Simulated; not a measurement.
# SiC/Cd: a contact from a semiconductor to a metal, part 3 of 5

Is SiC/Cd a contact for electrons or for holes? The semiconductor is SiC zinc blende(111), undoped, with its far face capped by hydrogen, and the metal is Cd hcp(0001), in direct contact. After relaxation the nearest pair at the metal is Cd–Si at 3.07 Å, at a slant. The common net has a side of 3.097 Å, which strains the semiconductor by +0.0 % and the metal by +2.2 %, against typed lattice constants near PBE's. The first steps treat the bulk crystals alone.

PBE DFT, plane waves, PAW files (the session's first sound run).

So far. Step 4 (Relaxing the interfaces): The largest force component on a free atom ends at 0.0051 eV/Å. At one or more of this run's solves the program warned of density in the dipole ramp over its bound, where dipole, forces and levels can be off.

### 5. The contact's transmission, atomic planes in the barrier 6, gap between the electrodes 10.09 Å

This step: PBE DFT, plane waves, PAW files; ballistic transmission by layer matching between semi-infinite leads.

System of this step: SiC/Cd. The cell holds 39 atoms: 13 C, 13 Si, 12 Cd and 1 H. Its edges and angles: a = 3.097 Å, b = 3.097 Å, c = 93.549 Å, α = 90.0°, β = 90.0°, γ = 120.0°. Regions: left electrode, 20 atoms (10 C and 10 Si); barrier, 6 atoms (3 C and 3 Si); right electrode, 12 atoms (12 Cd). Vacuum lies along c.

The semiconductor is one lead and the metal the other. The lead's open channels mark its band edges against the Fermi level.

input.yaml reads:

```yaml
crystal:
  lattice:
    - [3.097, 0.0, 0.0]
    - [-1.5485, 2.6820806755, 0.0]
    - [0.0, 0.0, 93.5488055543]
  atoms:
    - { symbol: C, position: [0.66666667, 0.33333333, 0.1614130711] }
    - { symbol: Si, position: [0.0, 0.0, 0.1681700717] }
    - { symbol: C, position: [0.0, 0.0, 0.1884435865] }
    - { symbol: Si, position: [0.33333333, 0.66666667, 0.1952005871] }
    - { symbol: C, position: [0.33333333, 0.66666667, 0.2154741019] }
    - { symbol: Si, position: [0.66666667, 0.33333333, 0.2222311025] }
    - { symbol: C, position: [0.66666667, 0.33333333, 0.2425046173] }
    - { symbol: Si, position: [0.0, 0.0, 0.2492616179] }
    - { symbol: C, position: [0.0, 0.0, 0.2695351327] }
    - { symbol: Si, position: [0.33333333, 0.66666667, 0.2762921333] }
    - { symbol: C, position: [0.33333333, 0.66666667, 0.2965656482] }
    - { symbol: Si, position: [0.66666667, 0.33333333, 0.3033226488] }
    - { symbol: C, position: [0.66666667, 0.33333333, 0.3235961636] }
    - { symbol: Si, position: [0.0, 0.0, 0.3303531642] }
    - { symbol: C, position: [0.0, 0.0, 0.350626679] }
    - { symbol: Si, position: [0.33333333, 0.66666667, 0.3573836796] }
    - { symbol: C, position: [0.33333333, 0.66666667, 0.3776571944] }
    - { symbol: Si, position: [0.66666667, 0.33333333, 0.384414195] }
    - { symbol: C, position: [0.66666667, 0.33333333, 0.4046835369] }
    - { symbol: Si, position: [0.0, 0.0, 0.4114368232] }
    - { symbol: C, position: [0.0, 0.0, 0.4317134065] }
    - { symbol: Si, position: [0.33333333, 0.66666667, 0.4384556399] }
    - { symbol: C, position: [0.33333333, 0.66666667, 0.4587513184] }
    - { symbol: Si, position: [0.66666667, 0.33333333, 0.4654687753] }
    - { symbol: C, position: [0.66666667, 0.33333333, 0.4858203977] }
    - { symbol: Si, position: [0.0, 0.0, 0.4926399437] }
    - { symbol: Cd, position: [0.33333333, 0.66666667, 0.5193036388] }
    - { symbol: Cd, position: [0.0, 0.0, 0.5467136324] }
    - { symbol: Cd, position: [0.33333333, 0.66666667, 0.5741489587] }
    - { symbol: Cd, position: [0.0, 0.0, 0.604837463] }
    - { symbol: Cd, position: [0.33333333, 0.66666667, 0.6355259672] }
    - { symbol: Cd, position: [0.0, 0.0, 0.6662144715] }
    - { symbol: Cd, position: [0.33333333, 0.66666667, 0.6969029757] }
    - { symbol: Cd, position: [0.0, 0.0, 0.72759148] }
    - { symbol: Cd, position: [0.33333333, 0.66666667, 0.7582799842] }
    - { symbol: Cd, position: [0.0, 0.0, 0.7889684885] }
    - { symbol: Cd, position: [0.33333333, 0.66666667, 0.8196569928] }
    - { symbol: Cd, position: [0.0, 0.0, 0.850345497] }
    - { symbol: H, position: [0.66666667, 0.33333333, 0.149654503] }
kpoints:
  mp_grid: { grid: [12, 12, 1] }
scf:
  occupations: { method: fermi_dirac, width: 0.1 }
  max_iter: 150
hamiltonian:
  xc: pbe
efield:
  axis: 3
  dipole_correction: true
output:
  transmission:
    kmesh: [18, 18]
    e_range: [-2.5, 2.5]
    de: 0.05
    leads: [[8, 10], [32, 34]]
  dos: { projected: true, e_range: [-6, 5], de: 0.05 }
  write_potential: true
  write_density: true
  volumetric_format: npy
  elf: true
```

On the command line:

```bash
$ dft run input.yaml --threads 4 --pin off --max-ram 12288MiB --backend cpu --events-out ev --progress --plain --runs-dir out
```

Numbers of over 12 decimals in the logs are rounded to 6 here.

The log of the run:

```text
[...]
Crystal: 39 atoms, lattice volume = 777.054 Å³
Basis set: ecut = 420 eV, 15121 PW (Γ)
Bands: 212, of which v1, the nominal top of the filled ones, is band 173 counted from 1 (172 counted from 0)
Symmetry: 6 space group operations
[...]
k-points: 19 of 144 (time reversal used)
[...]
SCF iter   1: F=—  HF=-110601.531525 eV  |F-HF|=—  |Δ(HF+E_count)|=         —  Δρ=2.24e-3  dr2=1.55e0  ethr=1.77e-3  p=-0.080 e·Å  D=-1.85e-2 V/Å  ΔV_dip=1.73 eV  dr2_dipole=3.69e-1  V_vac-E_F(+/−)=3.70/1.97 eV  ⟨swp⟩=9.1  Hψ=18831  notcnv=0  defer=255
[...]
SCF iter  13: F=-110601.483932 eV  HF=-110601.483932 eV  |F-HF|=5.22e-8  |Δ(HF+E_count)|=   3.57e-8  Δρ=1.55e-6  dr2=7.20e-8  ethr=2.90e-11  p=-0.034 e·Å  D=-7.88e-3 V/Å  ΔV_dip=0.74 eV  dr2_dipole=2.43e-9  V_vac-E_F(+/−)=3.84/3.10 eV  ⟨swp⟩=20.9  Hψ=17457  notcnv=0
SCF 1 converged in 13 iterations: F = -110601.483932 eV  dr2 = 7.20e-8
[...]
transmission: 213 of 2109 steps passed
transmission: 423 of 2109 steps passed
[...]
transmission: 2109 of 2109 steps passed
WARN: The output density's exchange-correlation potential varies sharply where the density is thin. Do not read a vacuum level from v_tot or v_xc, or from such a field of the output density. On a cell that repeats whose density bears no net charge and no dipole along the vacuum's axis use v_es (v_loc + v_h of the components); under efield.dipole_correction with no amplitude use v_es + v_field, which holds any externa [...]
SCF converged after 13 iterations
Free energy (F): -110601.483932 eV
[...]
Internal energy: -110601.332082 eV  (E = F + TS)
E sigma→0 (E₀):  -110601.408007 eV
Entropy (-TS):   -0.151851 eV (-3.894 meV/atom)
Fermi energy:    7.498724 eV
Dipole field:    D = -0.007848 V/Å  (p = -0.033700 e·Å, saw-weighted, corrected)
Work function:   Φ+ = 3.8347 eV   Φ− = 3.1005 eV
[...]
--- Band table (eV; the first three rows and the last of 19) ---
  k-point 0: bands = [... 169 lower, 6.2556, 6.3389, 6.3389, 6.4414, 6.4414, 6.9298, 7.9304, 8.9283, ... 35 higher]
  k-point 1: bands = [... 169 lower, 6.1484, 6.1941, 6.2578, 6.2886, 6.3706, 7.0823, 8.0754, 9.0622, ... 35 higher]
  k-point 2: bands = [... 169 lower, 5.9845, 6.0877, 6.0880, 6.1642, 6.6605, 7.5326, 8.4956, 9.4441, ... 35 higher]
  k-point 18: bands = [... 169 lower, 7.7505, 7.8980, 7.9082, 8.0681, 8.0854, 8.1934, 8.3388, 8.4741, ... 35 higher]
--- Transmission ---
  basis      : 73 plane waves across, 57 finite elements along
  points     : 37, standing for a mesh of 18 x 18
  energies   : 101 from -2.500000 to 2.500000 eV about the Fermi level, 0.050000 eV apart; the leads are filled to 0.000000 eV, and channels, transmission and decay are at 0.000000 eV
  crystal 0  : C1Si1, at the sites [8, 10], period 2.5287 Å, over 31.61 Å; its Hamiltonian steps by up to 6.9 meV
    offset         : up to 0.0000 Å between an atom of the period and one for which it stands
    channels       : 0.000000e0 a spin
    conductance    : none, the energies end too early or step too widely for 300 K: set another output.transmission.e_range or a lower de, or, where they end at an eighth of basis.ecutwfc, a higher one
    slowest decay  : 0.1327 /Å at (0.5000, 0.0000)
  crystal 1  : Cd2, at the sites [32, 34], period 5.7417 Å, over 28.71 Å; its Hamiltonian steps by up to 9.7 meV
[...]
channels       : 7.191358e-1 a spin
[...]
slowest decay  : 0.0318 /Å at (0.2778, 0.1667)
  junction   : crystal 0 to crystal 1, 31.54 to 63.76 Å
    transmission   : 0.000000e0 a spin
[...]
```

The job ended after 4.3 min (4 threads of Arm Neoverse V2, shared host; peak memory 5.2 GiB).

Numbers from this step:

- free energy: -110601.4839 eV
- Fermi energy: 7.499 eV
- level to which the leads are filled: 0 eV from the Fermi level
- transmission at the Fermi level (a spin, zone mean): 0
- channels of the lower lead: 0
- channels of the upper lead: 0.7191
- potential step in the lower lead: 6.9 meV
- potential step in the upper lead: 9.7 meV
- work function, upper face: 3.835 eV
- work function, lower face: 3.101 eV
- dipole moment: -0.03370 e·Å
- dipole field: -0.007848 V/Å

One spin. Transmission, zone mean against energy, zero at the Fermi level:

| energy (eV) | transmission, zone mean |
| --- | --- |
| -2.400 | 0.430 |
| -2.200 | 0.311 |
| -2.000 | 0.237 |
| -1.800 | 0.155 |
| -1.600 | 0.107 |
| -1.400 | 0.0769 |
| -1.200 | 0.0157 |
| -1.000 | 0 |
| -0.800 | 0 |
| -0.600 | 0 |
| -0.400 | 0 |
| -0.200 | 0 |
| 0.000 | 0 |
| 0.200 | 0 |
| 0.400 | 0.00709 |
| 0.600 | 0.0238 |
| 0.800 | 0.0409 |
| 1.000 | 0.0609 |
| 1.200 | 0.114 |
| 1.400 | 0.186 |
| 1.600 | 0.219 |
| 1.800 | 0.244 |
| 2.000 | 0.322 |
| 2.200 | 0.368 |
| 2.400 | 0.399 |

One spin. Open channels, zone mean against energy, zero at the Fermi level:

```csv
energy (eV),lower lead,upper lead
-2.400,1.39,0.744
-2.200,1.13,0.744
-2.000,0.824,0.790
-1.800,0.620,0.781
-1.600,0.472,0.799
-1.400,0.287,0.762
-1.200,0.102,0.818
-1.000,0,0.762
-0.800,0,0.781
-0.600,0,0.762
-0.400,0,0.688
-0.200,0,0.664
0.000,0,0.719
0.200,0,0.904
0.400,0.0278,0.892
0.600,0.0648,0.855
0.800,0.120,1.11
1.000,0.176,1.06
1.200,0.213,1.13
1.400,0.306,1.17
1.600,0.343,1.13
1.800,0.361,1.30
2.000,0.472,1.23
2.200,0.565,1.29
2.400,0.602,1.35
```

Projected DOS an atom over height of the atomic layer and energy from the Fermi level. Layers: H C Si C Si C Si C Si C Si C Si C Si C Si C Si C Si C Si C Si C Si Cd Cd Cd Cd Cd Cd Cd Cd Cd Cd Cd Cd; projections on atoms miss part of the total, and the computed bands can run out at the top of the range; a column is the mean of 3 neighbouring layers, the last of those left over.

Ten even steps from '_' (0.000 states/eV) to '@' (0.643 states/eV), each cell a mean:
```
----++==++==++====________
====++==++==++==++________
--==++==++==++====________
::::--::--::----==________
::::::::::::::::--..______
__..::..::..::..::........
__..............::........
____________..__....::::::
________________::::::::::
________________::--::::::
________________..::......
________________....::::::
......::..::__....::::::::
::++--++--++--==--::------
==%%++%%++%%++##++--------
++@@**@@**@@**@@++----====
++@@##@@##@@##@@**--======
++@@##@@##@@##@@##--------
==@@##%%##%%##@@##::------
++##++##++##**##**::====--
==++++**++**==****------::
**====++==++==++++::::::::
```
Columns: height of the atomic layer (Å) from 14.9 to 76.7 (not evenly spaced); rows upwards: energy from the Fermi level (eV) from -6 to 5.

Valence density in the ca plane at fractional y = 1.000, with atoms of Si and C and Cd within 0.2 Å of it. It is the smooth field of the valence electrons, not physical close to the nuclei.

Ten even steps from '0' (0.0 e/Å³) to '9' (1.8 e/Å³), each cell a mean:
```
00000000000000000000111013589731000000000111
00000000000000000000122212245421000111000122
00000000000000000000122210112211012222111122
00000000000000000001122100001111113442111222
00000000000000000001122110011211112332111222
00000000000000000000122211123321001121001122
00000000000000000000121112468631000000000121
00000000000000000000110014699841000000000110
```
Columns run along c (16.0 Å, from fractional 0.08 to 0.25 of the cell), rows up along a (3.1 Å). Atoms in or near the plane, at fractional coordinates: Si at (0.17, 0.00), C at (0.19, 0.00), Si at (0.25, 0.00).

Electrostatic potential energy in the ca plane at fractional y = 1.000, with atoms of Si and C and Cd within 0.2 Å of it. With pseudopotentials it is smooth inside the atoms' cores, unlike the true potential.

Ten even steps from '0' (-44 eV) to '9' (11 eV), each cell a mean:
```
99999999999999999999830016720289999999999730
99999999999999999999974368976789999999999864
99999999999999999999988889998888999888899988
99999999999999999999999999998778998877899999
99999999999999999999999999998778999877899998
99999999999999999999987678998889999988999987
99999999999999999999851137852589999999999841
99999999999999999999720006600179999999999720
```
Columns run along c (16.0 Å, from fractional 0.08 to 0.25 of the cell; values clipped at the 3rd and 97th percentile), rows up along a (3.1 Å). Atoms in or near the plane, at fractional coordinates: Si at (0.17, 0.00), C at (0.19, 0.00), Si at (0.25, 0.00).

ELF in the ca plane at fractional y = 1.000, with atoms of Si and C and Cd within 0.2 Å of it. It is the smooth field of the valence electrons, not physical close to the nuclei.

Values, 5 rows by 16 columns, each cell a mean:
```
0.00 0.00 0.00 0.00 0.00 0.00 0.00 0.04 0.37 0.33 0.78 0.60 0.36 0.10 0.17 0.14
0.00 0.00 0.00 0.00 0.00 0.00 0.06 0.26 0.57 0.62 0.36 0.71 0.37 0.53 0.63 0.31
0.00 0.00 0.00 0.00 0.00 0.00 0.13 0.47 0.57 0.57 0.13 0.44 0.35 0.72 0.78 0.39
0.00 0.00 0.00 0.00 0.00 0.00 0.03 0.15 0.55 0.57 0.52 0.78 0.37 0.38 0.49 0.26
0.00 0.00 0.00 0.00 0.00 0.00 0.00 0.03 0.27 0.29 0.82 0.42 0.35 0.05 0.09 0.12
```
Columns run along c (16.0 Å, from fractional 0.07 to 0.24 of the cell), rows up along a (3.1 Å). Atoms in or near the plane, at fractional coordinates: Si at (0.17, 0.00), C at (0.19, 0.00).

The semiconductor's channels close between -1.15 and +0.30 eV. In the worse lead the potential repeats within 9.7 meV, which the program lets pass.

[end of part 3 of 5]

[Logs are printed without paths, hosts, clocks, repeated set-up lines and the standing remarks that a program may print on its own settings, such as how far it seeks lower states.]

[Hosts, paths, dates, database ids (printed as entryN), source tags and the programs' standing remarks are cut or masked in the printed files.]
